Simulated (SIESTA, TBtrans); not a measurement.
# 1 layer of Al in Ir(111), on the host's in-plane sites: electron transport, first of a series, part 2 of 2

How does the conductance change along a series of junctions, the first being 1 layer of Al in Ir(111), on the host's in-plane sites? The current runs along the third cell vector; the first and last atoms are layers of the leads.

SIESTA 5.4.2 and TBtrans 5.4.2; PBE, numerical atomic orbitals (DZP), PseudoDojo norm-conserving files converted to PSML; Green functions with half-infinite leads (the session's first sound run).

So far, conductance (G₀): step 4 (transmission at zero bias, 15 atoms, case layers 1) 0.426; step 6 (2 layers of Al in Ir(111), on the host's in-plane sites, case …) 0.698; step 8 (3 layers of Al in Ir(111), on the host's in-plane sites, case …) 0.545.

## (10) T(E) at 0 V, 18 atoms, case layers 4

This step: PBE, numerical atomic orbitals (DZP), PseudoDojo norm-conserving files converted to PSML; Hamiltonian of the periodic cell between leads' self-energies (TBtrans 5.4.2).

The input, TBT.fdf:

```
TS.Voltage 0 eV
TBT.HS DEV.TSHS
%block TBT.k
  18 0 0 0.0
  0 18 0 0.0
  0 0 1 0.0
%endblock TBT.k
%block TBT.Contour.line
  from -1.02 eV to 1.02 eV
  delta 0.04 eV
  method mid-rule
%endblock TBT.Contour.line
TBT.T.Bulk true
TBT.DOS.Gf true
TBT.T.Eig 0
TBT.Elecs.Eta 0.0001 eV
%include DEV.fdf
```

Command:

```bash
> OMP_NUM_THREADS=1 mpirun -n 4 tbtrans TBT.fdf > s3.tbt0.out
```

Run time: 62 s. Hardware: 4 MPI ranks of Arm Neoverse V1, shared host; peak memory 0.23 GiB.

One spin. Table of transmission by energy, zero at the Fermi level:

energy (eV), transmission and a bar from the least value:
```
   -1.000      0.445 
   -0.960      0.457 #
   -0.880      0.458 #
   -0.840      0.460 #
   -0.800      0.490 ####
   -0.720      0.493 ####
   -0.680      0.492 ####
   -0.640      0.496 ####
   -0.560      0.515 ######
   -0.520      0.534 ########
   -0.440      0.490 ####
   -0.400      0.507 #####
   -0.360      0.537 ########
   -0.320      0.652 ##################
   -0.280      0.618 ###############
   -0.240      0.597 #############
   -0.200      0.619 ###############
   -0.160      0.633 ################
   -0.120      0.630 ################
   -0.080      0.572 ###########
   -0.040      0.564 ##########
    0.000      0.571 ###########
    0.040      0.601 ##############
    0.080      0.625 ################
    0.120      0.647 ##################
    0.200      0.696 ######################
    0.240      0.713 #######################
    0.280      0.698 ######################
    0.360      0.709 #######################
    0.400      0.716 ########################
    0.440      0.748 ###########################
    0.480      0.775 #############################
    0.520      0.748 ###########################
    0.560      0.766 ############################
    0.640      0.788 ##############################
    0.680      0.787 ##############################
    0.720      0.785 ##############################
    0.800      0.781 #############################
    0.840      0.746 ##########################
    0.880      0.710 #######################
    0.960      0.672 ####################
    1.000      0.662 ###################
```

The conductance is 0.583 G0, 37 % over that of the case layers 1. Per area that is a resistance of 0.00144 Ω µm², or 0.928 fΩ m² once the contact resistance of the lead's 1.650 channels (thermal mean) is taken off.

## (11) Self-consistent junction, 0 V, 18 atoms, case layers 5

This step: PBE, numerical atomic orbitals (DZP), PseudoDojo norm-conserving files converted to PSML; periodic run of the junction (SIESTA 5.4.2).

System of this step: 5 layers of Al in Ir(111), on the host's in-plane sites. The cell holds 18 atoms: 13 Ir and 5 Al. Cell: a = 2.737 Å, b = 2.737 Å, c = 41.756 Å, α = 90.0°, β = 90.0°, γ = 60.0°. Regions: left electrode layer, 3 atoms (3 Ir); scattering region, 12 atoms (7 Ir and 5 Al); right electrode layer, 3 atoms (3 Ir). The structure's axis is c.

Changed here: layers 5.

The input, DEV.fdf:

```
SystemLabel DEV
NumberOfAtoms 18
NumberOfSpecies 2
%block ChemicalSpeciesLabel
  1 77 Ir
  2 13 Al
%endblock ChemicalSpeciesLabel
LatticeConstant 1.0 Ang
%block LatticeVectors
  2.736503 0.000000 0.000000
  1.368252 2.369881 0.000000
  0.000000 0.000000 41.756082
%endblock LatticeVectors
AtomicCoordinatesFormat Ang
%block AtomicCoordinatesAndAtomicSpecies
  0.000000 0.000000 1.117173 1
  1.368252 0.789960 3.351518 1
  2.736503 1.579921 5.585864 1
  0.000000 0.000000 7.820209 1
  1.368252 0.789960 10.054555 1
  2.736503 1.579921 12.288900 1
  0.000000 0.000000 14.677032 2
  1.368252 0.789960 17.218950 2
  2.736503 1.579921 19.760868 2
  0.000000 0.000000 22.302786 2
  1.368252 0.789960 24.844704 2
  2.736503 1.579921 27.232836 1
  0.000000 0.000000 29.467182 1
  1.368252 0.789960 31.701527 1
  2.736503 1.579921 33.935873 1
  0.000000 0.000000 36.170218 1
  1.368252 0.789960 38.404564 1
  2.736503 1.579921 40.638909 1
%endblock AtomicCoordinatesAndAtomicSpecies
XC.Functional GGA
XC.Authors PBE
PAO.BasisSize DZP
PAO.EnergyShift 0.01 Ry
PAO.SplitNorm 0.15
Mesh.Cutoff 300 Ry
ElectronicTemperature 300 K
Spin non-polarized
MaxSCFIterations 200
SCF.MustConverge true
SCF.DM.Tolerance 0.0001
SCF.H.Tolerance 0.001 eV
SCF.Mixer.Method Pulay
SCF.Mixer.Weight 0.05
SCF.Mixer.History 10
WriteMullikenPop 1
%block kgrid.MonkhorstPack
  10 0 0 0.0
  0 10 0 0.0
  0 0 2 0.0
%endblock kgrid.MonkhorstPack
%block TS.Elecs
  Left
  Right
%endblock TS.Elecs
%block TS.Elec.Left
  HS ELEC.TSHS
  DM-init bulk
  chemical-potential Left
  semi-inf-direction -A3
  electrode-position 1
  bulk true
  Eta 0.0001 eV
  Out-of-core true
  tbt.Out-of-core false
%endblock TS.Elec.Left
%block TS.Elec.Right
  HS ELEC.TSHS
  DM-init bulk
  chemical-potential Right
  semi-inf-direction +A3
  electrode-position end -1
  bulk true
  Eta 0.0001 eV
  Out-of-core true
  tbt.Out-of-core false
%endblock TS.Elec.Right
%block TS.ChemPots
  Left
  Right
%endblock TS.ChemPots
%block TS.ChemPot.Left
  mu V/2
  contour.eq
    begin
      C-Left
      T-Left
    end
%endblock TS.ChemPot.Left
%block TS.Contour.C-Left
  part circle
  from -120.0 eV + V/2 to -10 kT + V/2
  points 40
  method g-legendre
%endblock TS.Contour.C-Left
%block TS.Contour.T-Left
  part tail
  from prev to inf
  points 10
  method g-fermi
%endblock TS.Contour.T-Left
%block TS.ChemPot.Right
  mu -V/2
  contour.eq
    begin
      C-Right
      T-Right
    end
%endblock TS.ChemPot.Right
%block TS.Contour.C-Right
  part circle
  from -120.0 eV - V/2 to -10 kT - V/2
  points 40
  method g-legendre
%endblock TS.Contour.C-Right
%block TS.Contour.T-Right
  part tail
  from prev to inf
  points 10
  method g-fermi
%endblock TS.Contour.T-Right
TS.Elecs.Neglect.Principal true
TS.Contours.Eq.Pole 2.5 eV
%block TS.Contours.nEq
  neq
%endblock TS.Contours.nEq
%block TS.Contour.nEq.neq
  part line
  from -|V|/2 - 5 kT to |V|/2 + 5 kT
  delta 0.02 eV
  method mid-rule
%endblock TS.Contour.nEq.neq
Diag.ParallelOverK true
SaveElectrostaticPotential true
DM.UseSaveDM true
SolutionMethod diagon
TS.HS.Save true
```

Command:

```bash
> OMP_NUM_THREADS=1 mpirun -n 4 siesta DEV.fdf > s4.scf0.out
```

Elapsed: 3.7 min, on 4 MPI ranks; peak memory 1.2 GiB.

Counted from each run's Fermi level, the end layer's on-site energies lie 0.018 eV from those of the bulk electrode, a small step on average. The largest force on an atom between the electrode layers is 1.4 eV/Å, so this geometry lies well off its minimum at this level.

## (12) T(E) at 0 V, 18 atoms, case layers 5

This step: PBE, numerical atomic orbitals (DZP), PseudoDojo norm-conserving files converted to PSML; Hamiltonian of the periodic cell between leads' self-energies (TBtrans 5.4.2).

TBT.fdf is that of step 10.

Command:

```bash
> OMP_NUM_THREADS=1 mpirun -n 4 tbtrans TBT.fdf > s4.tbt0.out
```

Run time: 62 s. Hardware: 4 MPI ranks; peak memory 0.25 GiB.

One spin. Transmission against energy, zero at the Fermi level:

```tsv
energy (eV)	transmission
-1.000	0.502
-0.960	0.526
-0.880	0.571
-0.840	0.576
-0.800	0.639
-0.760	0.668
-0.720	0.665
-0.680	0.628
-0.640	0.589
-0.560	0.575
-0.520	0.584
-0.440	0.562
-0.400	0.567
-0.360	0.620
-0.280	0.622
-0.240	0.611
-0.200	0.600
-0.120	0.579
-0.080	0.571
-0.040	0.555
0.000	0.571
0.040	0.600
0.080	0.661
0.120	0.719
0.200	0.726
0.240	0.708
0.280	0.715
0.360	0.697
0.400	0.736
0.440	0.739
0.520	0.677
0.560	0.687
0.640	0.719
0.680	0.729
0.720	0.725
0.760	0.733
0.800	0.705
0.840	0.705
0.880	0.679
0.960	0.627
1.000	0.610
```

The conductance is 0.584 G0, 37 % over that of the case layers 1. Per area that is a resistance of 0.00143 Ω µm², or 0.926 fΩ m² once the contact resistance of the lead's 1.650 channels (thermal mean) is taken off.

## (13) The junction at zero bias, 18 atoms, case layers 6

This step: PBE, numerical atomic orbitals (DZP), PseudoDojo norm-conserving files converted to PSML; periodic run of the junction (SIESTA 5.4.2).

System of this step: 6 layers of Al in Ir(111), on the host's in-plane sites. The cell holds 18 atoms: 12 Ir and 6 Al. Cell: a = 2.737 Å, b = 2.737 Å, c = 42.064 Å, α = 90.0°, β = 90.0°, γ = 60.0°. Regions: left electrode layer, 3 atoms (3 Ir); scattering region, 12 atoms (6 Ir and 6 Al); right electrode layer, 3 atoms (3 Ir). The structure's axis is c.

Changed here: layers 6.

Edit DEV.fdf of step 11 so:

```diff
@@ -11,3 +11,3 @@
   1.368252 2.369881 0.000000
-  0.000000 0.000000 41.756082
+  0.000000 0.000000 42.063655
 %endblock LatticeVectors
@@ -26,9 +26,9 @@
   1.368252 0.789960 24.844704 2
-  2.736503 1.579921 27.232836 1
-  0.000000 0.000000 29.467182 1
-  1.368252 0.789960 31.701527 1
-  2.736503 1.579921 33.935873 1
-  0.000000 0.000000 36.170218 1
-  1.368252 0.789960 38.404564 1
-  2.736503 1.579921 40.638909 1
+  2.736503 1.579921 27.386622 2
+  0.000000 0.000000 29.774754 1
+  1.368252 0.789960 32.009100 1
+  2.736503 1.579921 34.243445 1
+  0.000000 0.000000 36.477791 1
+  1.368252 0.789960 38.712136 1
+  2.736503 1.579921 40.946482 1
 %endblock AtomicCoordinatesAndAtomicSpecies
```

Command:

```bash
> OMP_NUM_THREADS=1 mpirun -n 4 siesta DEV.fdf > s5.scf0.out
```

Elapsed: 3.7 min, on 4 MPI ranks; peak memory 1.2 GiB.

Counted from each run's Fermi level, the end layer's on-site energies lie 0.018 eV from those of the bulk electrode, a small step on average. The largest force on an atom between the electrode layers is 1.4 eV/Å, so this geometry lies well off its minimum at this level.

## (14) T(E) at 0 V, 18 atoms, case layers 6

This step: PBE, numerical atomic orbitals (DZP), PseudoDojo norm-conserving files converted to PSML; Hamiltonian of the periodic cell between leads' self-energies (TBtrans 5.4.2).

TBT.fdf is that of step 12.

Command:

```bash
> OMP_NUM_THREADS=1 mpirun -n 4 tbtrans TBT.fdf > s5.tbt0.out
```

Wall time 61 s (4 MPI ranks); peak memory 0.27 GiB.

One spin. Transmission against energy, zero at the Fermi level:

energy (eV), transmission and a bar from the least value:
```
   -1.000      0.524 #####
   -0.920      0.525 #####
   -0.880      0.553 #######
   -0.800      0.496 ###
   -0.720      0.464 
   -0.600      0.496 ###
   -0.520      0.554 #######
   -0.440      0.513 ####
   -0.320      0.533 #####
   -0.240      0.652 ###############
   -0.160      0.535 ######
   -0.040      0.527 #####
    0.000      0.555 #######
    0.040      0.551 #######
    0.160      0.551 #######
    0.240      0.592 ##########
    0.320      0.641 ##############
    0.440      0.700 ###################
    0.520      0.731 #####################
    0.600      0.815 ############################
    0.640      0.839 ##############################
    0.720      0.787 ##########################
    0.800      0.719 ####################
    0.920      0.692 ##################
    1.000      0.639 ##############
```

The conductance is 0.545 G0, 28 % over that of the case layers 1. Per area that is a resistance of 0.00154 Ω µm², or 1.03 fΩ m² once the contact resistance of the lead's 1.650 channels (thermal mean) is taken off.

## (15) Comparing the runs

Results by setting:

```tsv
case	conductance (G₀)
layers 1	0.4258
layers 2	0.6982
layers 3	0.5452
layers 4	0.5833
layers 5	0.5840
layers 6	0.5451
```

The runs together. The transmission by energy, zero at the Fermi level:

```tsv
energy (eV)	layers 1	layers 2	layers 3	layers 4	layers 5	layers 6
-1.000	0.508	0.513	0.496	0.445	0.502	0.524
-0.920	0.495	0.523	0.555	0.444	0.555	0.525
-0.840	0.474	0.555	0.603	0.460	0.576	0.538
-0.760	0.481	0.555	0.574	0.492	0.668	0.485
-0.680	0.447	0.533	0.550	0.492	0.628	0.434
-0.600	0.451	0.596	0.565	0.496	0.569	0.496
-0.520	0.458	0.637	0.557	0.534	0.584	0.554
-0.440	0.406	0.621	0.525	0.490	0.562	0.513
-0.360	0.422	0.617	0.485	0.537	0.620	0.531
-0.280	0.429	0.683	0.536	0.618	0.622	0.592
-0.200	0.461	0.663	0.498	0.619	0.600	0.570
-0.120	0.404	0.641	0.552	0.630	0.579	0.536
-0.040	0.409	0.689	0.534	0.564	0.555	0.527
0.000	0.421	0.704	0.542	0.571	0.571	0.555
0.040	0.440	0.712	0.557	0.601	0.600	0.551
0.120	0.483	0.715	0.559	0.647	0.719	0.553
0.200	0.528	0.732	0.623	0.696	0.726	0.572
0.280	0.552	0.723	0.605	0.698	0.715	0.616
0.360	0.597	0.797	0.633	0.709	0.697	0.655
0.440	0.636	0.822	0.700	0.748	0.739	0.700
0.520	0.634	0.779	0.724	0.748	0.677	0.731
0.600	0.657	0.800	0.750	0.749	0.697	0.815
0.680	0.730	0.782	0.761	0.787	0.729	0.816
0.760	0.720	0.744	0.674	0.783	0.733	0.737
0.840	0.734	0.759	0.604	0.746	0.705	0.714
0.920	0.768	0.736	0.599	0.691	0.658	0.692
1.000	0.795	0.658	0.555	0.662	0.610	0.639
```

## (16) Trend over the series

This step: conductance over a series of junctions (SIESTA post-processed).

The members are gathered to read the trend.

Table of conductance by layers:

```tsv
layers	conductance (G0 = 2e²/h, a cell)
1.00	0.426
2.00	0.698
3.00	0.545
4.00	0.583
5.00	0.584
6.00	0.545
```

## (17) Summary of results

```
conductance, layers 1 : 0.426 G₀
conductance, layers 6 : 0.545 G₀
```

**Reading.** The conductance goes from 0.426 to 0.545 G0 as the number of layers goes from 1 to 6, not monotonically: its largest value, 0.698 G0, lies at 2 and its least, 0.426 G0, at 1. In the case layers 1 the junction passes 26 % of what the lead's channels allow. The geometry stands as built, unrelaxed; at zero bias the first case bears forces up to 1.8 eV/Å on atoms away from the electrode layers. In the case layers 5 T(E) doesn't run one way near the Fermi level; it lies from 0.56 to 0.66 within 0.08 eV. The transverse mesh and the energy step were not refined, so the conductance is not shown to be converged. The film keeps the host's in-plane lattice and layer stacking, a strained phase that need not be stable. Spin-orbit coupling is left out. Of the session's 22 records, 8 are not shown: repeated electrode runs and relaxations, cycles of the same form as earlier ones, some side tests of settings, or summaries that rest on unsound runs.

[Logs are printed without paths, hosts, clocks, repeated set-up lines and the standing remarks that a program may print on its own settings, such as how far it seeks lower states.]

[Hosts, paths, dates, database ids (printed as entryN), source tags and the programs' standing remarks are cut or masked in the printed files.]
